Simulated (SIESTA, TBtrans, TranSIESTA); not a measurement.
# Transport through 11 atomic layers of Si(001), Si-terminated, between Al(100) leads (relaxed at zero bias, lead layers held), part 4 of 4

Aim: how much does the transmission of 11 atomic layers of Si(001), Si-terminated, between Al(100) leads (relaxed at zero bias, lead layers held) hang on the level of theory, and what does each level cost? The current runs along the third cell vector; the first and last atoms are layers of the leads.

SIESTA 5.4.2, TranSIESTA 5.4.2 and TBtrans 5.4.2; PBE, numerical atomic orbitals (DZP), PseudoDojo norm-conserving files converted to PSML; other levels are named step by step (the session's first sound run).

So far, conductance (G₀): step 5 (transmission at zero bias) 0.0620; step 7 (case periodic cell) 0.0625; step 9 (case basis SZP, periodic cell) 0.0498.

## Step 10: The junction at zero bias, case functional LDA, periodic cell

This step: LDA, numerical atomic orbitals (DZP), PseudoDojo norm-conserving files converted to PSML; periodic run of the junction (SIESTA 5.4.2).

Changed here: functional LDA, periodic cell. The functional moves the levels of the channel against the Fermi level. The electrode was run again at this level first.

Contents of DEV.fdf:

```
SystemLabel DEV
NumberOfAtoms 37
NumberOfSpecies 2
%block ChemicalSpeciesLabel
  1 13 Al
  2 14 Si
%endblock ChemicalSpeciesLabel
LatticeConstant 1.0 Ang
%block LatticeVectors
  4.040000 0.000000 0.000000
  0.000000 4.040000 0.000000
  0.000000 0.000000 39.959286
%endblock LatticeVectors
AtomicCoordinatesFormat Ang
%block AtomicCoordinatesAndAtomicSpecies
  0.000000 0.000000 1.010000 1
  2.020000 2.020000 1.010000 1
  2.020000 0.000000 3.030000 1
  0.000000 2.020000 3.030000 1
  0.000000 0.000000 5.050000 1
  2.020000 2.020000 5.050000 1
  2.020000 0.000000 7.070000 1
  0.000000 2.020000 7.070000 1
  0.000000 0.000000 8.937206 1
  2.020000 2.020000 9.034995 1
  2.020000 0.000000 10.894700 1
  0.000000 2.020000 10.996554 1
  0.000000 0.000000 12.573958 2
  2.020000 0.000000 13.850540 2
  2.020000 2.020000 15.120560 2
  0.000000 2.020000 16.401065 2
  0.000000 0.000000 17.687653 2
  2.020000 0.000000 18.969714 2
  2.020000 2.020000 20.251693 2
  0.000000 2.020000 21.538147 2
  0.000000 0.000000 22.818773 2
  2.020000 0.000000 24.089520 2
  2.020000 2.020000 25.367632 2
  2.020000 0.000000 27.046641 1
  0.000000 2.020000 26.945319 1
  0.000000 0.000000 28.913226 1
  2.020000 2.020000 29.014100 1
  2.020000 0.000000 30.896952 1
  0.000000 2.020000 30.926674 1
  0.000000 0.000000 32.889286 1
  2.020000 2.020000 32.889286 1
  2.020000 0.000000 34.909286 1
  0.000000 2.020000 34.909286 1
  0.000000 0.000000 36.929286 1
  2.020000 2.020000 36.929286 1
  2.020000 0.000000 38.949286 1
  0.000000 2.020000 38.949286 1
%endblock AtomicCoordinatesAndAtomicSpecies
XC.Functional LDA
XC.Authors PW92
PAO.BasisSize DZP
PAO.EnergyShift 0.01 Ry
PAO.SplitNorm 0.15
Mesh.Cutoff 250 Ry
ElectronicTemperature 300 K
Spin non-polarized
MaxSCFIterations 200
SCF.MustConverge true
SCF.DM.Tolerance 0.0001
SCF.H.Tolerance 0.001 eV
SCF.Mixer.Method Pulay
SCF.Mixer.Weight 0.05
SCF.Mixer.History 10
WriteMullikenPop 1
%block kgrid.MonkhorstPack
  6 0 0 0.0
  0 6 0 0.0
  0 0 2 0.0
%endblock kgrid.MonkhorstPack
%block TS.Elecs
  Left
  Right
%endblock TS.Elecs
%block TS.Elec.Left
  HS ELEC.TSHS
  DM-init bulk
  chemical-potential Left
  semi-inf-direction -A3
  electrode-position 1
  bulk true
  Eta 0.0001 eV
  Out-of-core true
  tbt.Out-of-core false
%endblock TS.Elec.Left
%block TS.Elec.Right
  HS ELEC.TSHS
  DM-init bulk
  chemical-potential Right
  semi-inf-direction +A3
  electrode-position end -1
  bulk true
  Eta 0.0001 eV
  Out-of-core true
  tbt.Out-of-core false
%endblock TS.Elec.Right
%block TS.ChemPots
  Left
  Right
%endblock TS.ChemPots
%block TS.ChemPot.Left
  mu V/2
  contour.eq
    begin
      C-Left
      T-Left
    end
%endblock TS.ChemPot.Left
%block TS.Contour.C-Left
  part circle
  from -30.0 eV + V/2 to -10 kT + V/2
  points 25
  method g-legendre
%endblock TS.Contour.C-Left
%block TS.Contour.T-Left
  part tail
  from prev to inf
  points 10
  method g-fermi
%endblock TS.Contour.T-Left
%block TS.ChemPot.Right
  mu -V/2
  contour.eq
    begin
      C-Right
      T-Right
    end
%endblock TS.ChemPot.Right
%block TS.Contour.C-Right
  part circle
  from -30.0 eV - V/2 to -10 kT - V/2
  points 25
  method g-legendre
%endblock TS.Contour.C-Right
%block TS.Contour.T-Right
  part tail
  from prev to inf
  points 10
  method g-fermi
%endblock TS.Contour.T-Right
TS.Elecs.Neglect.Principal true
TS.Contours.Eq.Pole 2.5 eV
%block TS.Contours.nEq
  neq
%endblock TS.Contours.nEq
%block TS.Contour.nEq.neq
  part line
  from -|V|/2 - 5 kT to |V|/2 + 5 kT
  delta 0.02 eV
  method mid-rule
%endblock TS.Contour.nEq.neq
Diag.ParallelOverK true
SaveElectrostaticPotential true
DM.UseSaveDM true
SolutionMethod diagon
TS.HS.Save true
```

Command:

```
OMP_NUM_THREADS=1 mpirun -n 4 siesta DEV.fdf > lda.scf0.out
```

The program printed:

```text
[...]
initatomlists: Number of atoms, orbitals, and projectors:     37   481   666
siesta: k-grid: Number of k-points = 46
Attempting to read DM from file... Failed...
InitMesh: MESH = 40 x 40 x 384 = 614400
[...]
iscf     Eharris(eV)        E_KS(eV)     FreeEng(eV)     dDmax    Ef(eV) dHmax(eV)
[...]
scf:   18    -2942.271153    -2942.271124    -2942.296540  0.000417 -4.719352  0.002107
   scf:   19    -2942.271144    -2942.271134    -2942.296545  0.000202 -4.719511  0.001255
   scf:   20    -2942.271141    -2942.271138    -2942.296546  0.000073 -4.719588  0.001148
   scf:   21    -2942.271142    -2942.271140    -2942.296546  0.000079 -4.719647  0.000793
[...]
SCF Convergence by DM+H criterion
max |DM_out - DM_in|         :     0.0000786822
max |H_out - H_in|      (eV) :     0.0007925486
SCF cycle converged after 21 iterations
siesta:         Total =   -2942.271140
siesta:         Fermi =      -4.719647
Job completed
```

The job ended after 2.6 min (4 MPI ranks of Arm Neoverse V2, shared host; peak memory 1.7 GiB).

Counted from each run's Fermi level, the end layer's on-site energies lie 0.039 eV from those of the bulk electrode, a small step on average.

## Step 11: T(E) at 0 V, case functional LDA, periodic cell

This step: LDA, numerical atomic orbitals (DZP), PseudoDojo norm-conserving files converted to PSML; Hamiltonian of the periodic cell between leads' self-energies (TBtrans 5.4.2).

Contents of TBT.fdf:

```
TS.Voltage 0 eV
TBT.HS DEV.TSHS
%block TBT.k
  12 0 0 0.0
  0 12 0 0.0
  0 0 1 0.0
%endblock TBT.k
%block TBT.Contour.line
  from -0.62 eV to 0.62 eV
  delta 0.04 eV
  method mid-rule
%endblock TBT.Contour.line
TBT.T.Bulk true
TBT.DOS.Gf true
TBT.T.Eig 0
TBT.Elecs.Eta 0.0001 eV
%include DEV.fdf
```

Command:

```
OMP_NUM_THREADS=1 mpirun -n 4 tbtrans TBT.fdf > lda.tbt0.out
```

The program printed:

```text
[set-up: chosen lines alone; mixer, timer, moment and ruler lines and repeats of a warning are left out throughout]
                           *  WELCOME TO TBtrans  *
reinit: Reading from file TBT.fdf
reinit: System Label: DEV
tbt: Number of transport k-points = 74
tbt: Electronic temperature (reference)             =  300.0000 K
tbt: No applied bias
tbt:           >> Electrodes <<
tbt: >> Left
tbt:   Chemical shift                               =    0.000000 eV
tbt:   Electronic temperature                       =  300.000000 K
[...]
tbt:   Electronic temperature                       =  300.000000 K
tbt:   Electrode self-energy imaginary Eta          =  0.1000E-03 eV
ts:              >> TBtrans contour <<
 Left principal cell is perfect!
 Right principal cell is perfect!
Region (21): [A]-device
  [ 9 -- 29 ]
  [ 1 -- 8 ]
  [ 9 -- 14 ]
  [ 30 -- 37 ]
  [ 23 -- 29 ]
Region (4): [TRI] device region
tbt: [memory] sum of electrode and sparse: 24.173 MB
tbt: Estimated file size of DEV.TBT.nc: 4.244 MB
[...]
Currents (ensure entire Fermi function window):
Left -> Right, V [V] / I [A]:  0.00000     V /  0.00000     A
Left -> Right, V [V] / P [W]:  0.00000     V /  0.00000     W
```

Run time: 72 s. Hardware: 4 MPI ranks; peak memory 0.28 GiB.

One spin. Table of transmission by energy, zero at the Fermi level:

```tsv
energy (eV)	transmission
-0.600	0.128
-0.560	0.120
-0.520	0.0900
-0.480	0.0758
-0.440	0.0749
-0.400	0.0649
-0.360	0.0622
-0.320	0.0695
-0.280	0.0700
-0.240	0.0628
-0.200	0.0609
-0.160	0.0607
-0.120	0.0698
-0.080	0.0693
-0.040	0.0692
0.000	0.0717
0.040	0.0745
0.080	0.0748
0.120	0.0918
0.160	0.0800
0.200	0.0944
0.240	0.0971
0.280	0.137
0.320	0.118
0.360	0.108
0.400	0.107
0.440	0.121
0.480	0.176
0.520	0.172
0.560	0.190
0.600	0.204
```

The conductance is 0.0721 G0, 16 % over that of the case PBE, DZP. Per area that is a resistance of 0.0292 Ω µm².

## Step 12: The junction at zero bias

This step: PBE, numerical atomic orbitals (DZP), PseudoDojo norm-conserving files converted to PSML; periodic run of the junction (SIESTA 5.4.2).

 The transverse mesh named in this case acts in the transmission step alone.

Changes to DEV.fdf since step 10:

```diff
@@ -53,4 +53,4 @@
 %endblock AtomicCoordinatesAndAtomicSpecies
-XC.Functional LDA
-XC.Authors PW92
+XC.Functional GGA
+XC.Authors PBE
 PAO.BasisSize DZP
```

Command:

```
OMP_NUM_THREADS=1 mpirun -n 4 siesta DEV.fdf > dense.scf0.out
```

The program printed:

```text
[...]
initatomlists: Number of atoms, orbitals, and projectors:     37   481   666
siesta: k-grid: Number of k-points = 46
Attempting to read DM from file... Failed...
InitMesh: MESH = 40 x 40 x 384 = 614400
[...]
iscf     Eharris(eV)        E_KS(eV)     FreeEng(eV)     dDmax    Ef(eV) dHmax(eV)
[...]
scf:   17    -2900.865563    -2900.865536    -2900.893071  0.000318 -4.514959  0.002389
   scf:   18    -2900.865586    -2900.865561    -2900.893085  0.000368 -4.515106  0.001691
   scf:   19    -2900.865575    -2900.865568    -2900.893088  0.000134 -4.515162  0.001114
   scf:   20    -2900.865574    -2900.865571    -2900.893089  0.000085 -4.515190  0.000813
[...]
SCF Convergence by DM+H criterion
max |DM_out - DM_in|         :     0.0000853517
max |H_out - H_in|      (eV) :     0.0008132381
SCF cycle converged after 20 iterations
siesta:         Total =   -2900.865571
siesta:         Fermi =      -4.515190
Job completed
```

The job ended after 2.6 min (4 MPI ranks; peak memory 1.7 GiB).

Counted from each run's Fermi level, the end layer's on-site energies lie 0.031 eV from those of the bulk electrode, a small step on average.

## Step 13: Transmission at zero bias

This step: PBE, numerical atomic orbitals (DZP), PseudoDojo norm-conserving files converted to PSML; Hamiltonian of the periodic cell between leads' self-energies (TBtrans 5.4.2).

Changes to TBT.fdf since step 11:

```diff
@@ -3,4 +3,4 @@
 %block TBT.k
-  12 0 0 0.0
-  0 12 0 0.0
+  24 0 0 0.0
+  0 24 0 0.0
   0 0 1 0.0
```

Command:

```
OMP_NUM_THREADS=1 mpirun -n 4 tbtrans TBT.fdf > dense.tbt0.out
```

The program printed:

```text
[set-up: chosen lines alone; mixer, timer, moment and ruler lines and repeats of a warning are left out throughout]
                           *  WELCOME TO TBtrans  *
reinit: Reading from file TBT.fdf
reinit: System Label: DEV
tbt: Number of transport k-points = 290
tbt: Electronic temperature (reference)             =  300.0000 K
tbt: No applied bias
tbt:           >> Electrodes <<
tbt: >> Left
tbt:   Chemical shift                               =    0.000000 eV
tbt:   Electronic temperature                       =  300.000000 K
[...]
tbt:   Electronic temperature                       =  300.000000 K
tbt:   Electrode self-energy imaginary Eta          =  0.1000E-03 eV
ts:              >> TBtrans contour <<
 Left principal cell is perfect!
 Right principal cell is perfect!
Region (21): [A]-device
  [ 9 -- 29 ]
  [ 1 -- 8 ]
  [ 9 -- 14 ]
  [ 30 -- 37 ]
  [ 23 -- 29 ]
Region (4): [TRI] device region
tbt: [memory] sum of electrode and sparse: 24.173 MB
tbt: Estimated file size of DEV.TBT.nc: 16.613 MB
[...]
Currents (ensure entire Fermi function window):
Left -> Right, V [V] / I [A]:  0.00000     V /  0.00000     A
Left -> Right, V [V] / P [W]:  0.00000     V /  0.00000     W
```

Wall time 4.6 min (4 MPI ranks); peak memory 0.29 GiB.

One spin. Table of transmission by energy, zero at the Fermi level:

```tsv
energy (eV)	transmission
-0.600	0.129
-0.560	0.104
-0.480	0.0762
-0.440	0.0668
-0.360	0.0500
-0.320	0.0413
-0.240	0.0369
-0.200	0.0358
-0.160	0.0409
-0.080	0.0478
-0.040	0.0489
0.000	0.0629
0.040	0.0672
0.080	0.0669
0.160	0.0759
0.200	0.0918
0.240	0.102
0.320	0.121
0.360	0.121
0.440	0.137
0.480	0.141
0.560	0.172
0.600	0.180
```

The conductance is 0.0596 G0, 3.9 % under that of the case PBE, DZP. Per area that is a resistance of 0.0354 Ω µm².

## Step 14: Levels compared

This step: transmission of one junction over levels of basis, functional and code, with cost (SIESTA post-processed).

The levels are set side by side. They share one geometry, unless a row names other leads, so they differ by the settings that each row names.

Times from shared hosts. Ladder, by row:

```tsv
level	program	T at E_F, sum over listed spins	conductance (G0)	r.m.s. of T(E) from the first row	core-minutes, all zero-bias steps
PBE, DZP	TBtrans	0.06124	0.06199	0	34.43
periodic cell	TBtrans	0.06186	0.06253	0.006031	16.07
basis SZP, periodic cell	TBtrans	0.04874	0.04978	0.01786	7.68
functional LDA, periodic cell	TBtrans	0.07173	0.07212	0.01935	16.41
periodic cell, transverse k mesh 24×24	TBtrans	0.06285	0.05959	0.01356	29.6
```

1e-10 stands for smaller values and for energies where a level's lead has no channel. The transmission by energy, zero at the Fermi level:

```tsv
energy (eV)	PBE, DZP	periodic cell	basis SZP, periodic cell	functional LDA, periodic cell	periodic cell, transverse k mesh …
-0.600	0.115	0.119	0.0977	0.128	0.129
-0.520	0.0802	0.0746	0.0613	0.0900	0.0967
-0.440	0.0600	0.0639	0.0485	0.0749	0.0668
-0.360	0.0505	0.0493	0.0346	0.0622	0.0500
-0.240	0.0541	0.0591	0.0351	0.0628	0.0369
-0.160	0.0516	0.0509	0.0369	0.0607	0.0409
-0.080	0.0588	0.0602	0.0495	0.0693	0.0478
0.000	0.0612	0.0619	0.0487	0.0717	0.0629
0.080	0.0675	0.0674	0.0560	0.0748	0.0669
0.160	0.0687	0.0675	0.0585	0.0800	0.0759
0.240	0.0784	0.0799	0.0615	0.0971	0.102
0.320	0.114	0.116	0.0798	0.118	0.121
0.360	0.105	0.128	0.100	0.108	0.121
0.440	0.114	0.128	0.0905	0.121	0.137
0.520	0.142	0.149	0.119	0.172	0.162
0.600	0.178	0.184	0.155	0.204	0.180
```

## Step 15: Summary of results

| Property | Result |
| --- | --- |
| conductance, PBE, DZP | 0.0620 G₀ |
| conductance, periodic cell | 0.0625 G₀ |
| conductance, basis SZP, periodic cell | 0.0498 G₀ |
| conductance, functional LDA, periodic cell | 0.0721 G₀ |
| conductance, periodic cell, transverse k mesh 24×24 | 0.0596 G₀ |
| largest force component left on a free atom in the relaxation shown, at its settings | 0.0726 eV/Å |

In words: The conductance is 0.0620 G0 by PBE, DZP and spans 0.0498 (basis SZP, periodic cell) to 0.0721 G0 (functional LDA, periodic cell) over the 5 levels of the ladder counted here; side tests aren't counted. So the choice matters moderately. In the case PBE, DZP the junction passes 1.9 % of what the lead's channels allow. Among rungs that give a conductance the cost spans 7.7 to 34 core-minutes on shared hosts, where costs within about 30 % count as alike and the number of cycles enters too; among the ladder's rungs the cheapest within 10 % of the conductance by PBE, DZP is periodic cell, a match at the Fermi level that need not hold over the whole curve. In the case periodic cell, transverse k mesh 24×24 T(E) doesn't run one way near the Fermi level; it lies from 0.048 to 0.067 within 0.08 eV. T(E) is not on one transverse mesh throughout (12×12 and 24×24), so differences between cases hold the meshes' errors too. TranSIESTA warns that the electrodes have fewer than the 20 k-points along the current that it recommends. The first level has open boundaries; rungs on a periodic cell are best compared with each other, since against an open run the change of boundary enters too. The barrier is strained to the lead's lattice, with one termination and registry; semilocal functionals give it too small a gap. Of the session's 17 records, 4 are not shown: repeated electrode runs and relaxations, cycles of the same form as earlier ones, some side tests of settings, or summaries that rest on unsound runs.

[Logs are printed without paths, hosts, clocks, repeated set-up lines and the standing remarks that a program may print on its own settings, such as how far it seeks lower states.]

[Hosts, paths, dates, database ids (printed as entryN), source tags and the programs' standing remarks are cut or masked in the printed files.]

[The hand estimate by Mott's formula is printed only where it lies within 25 % of the full integral.]
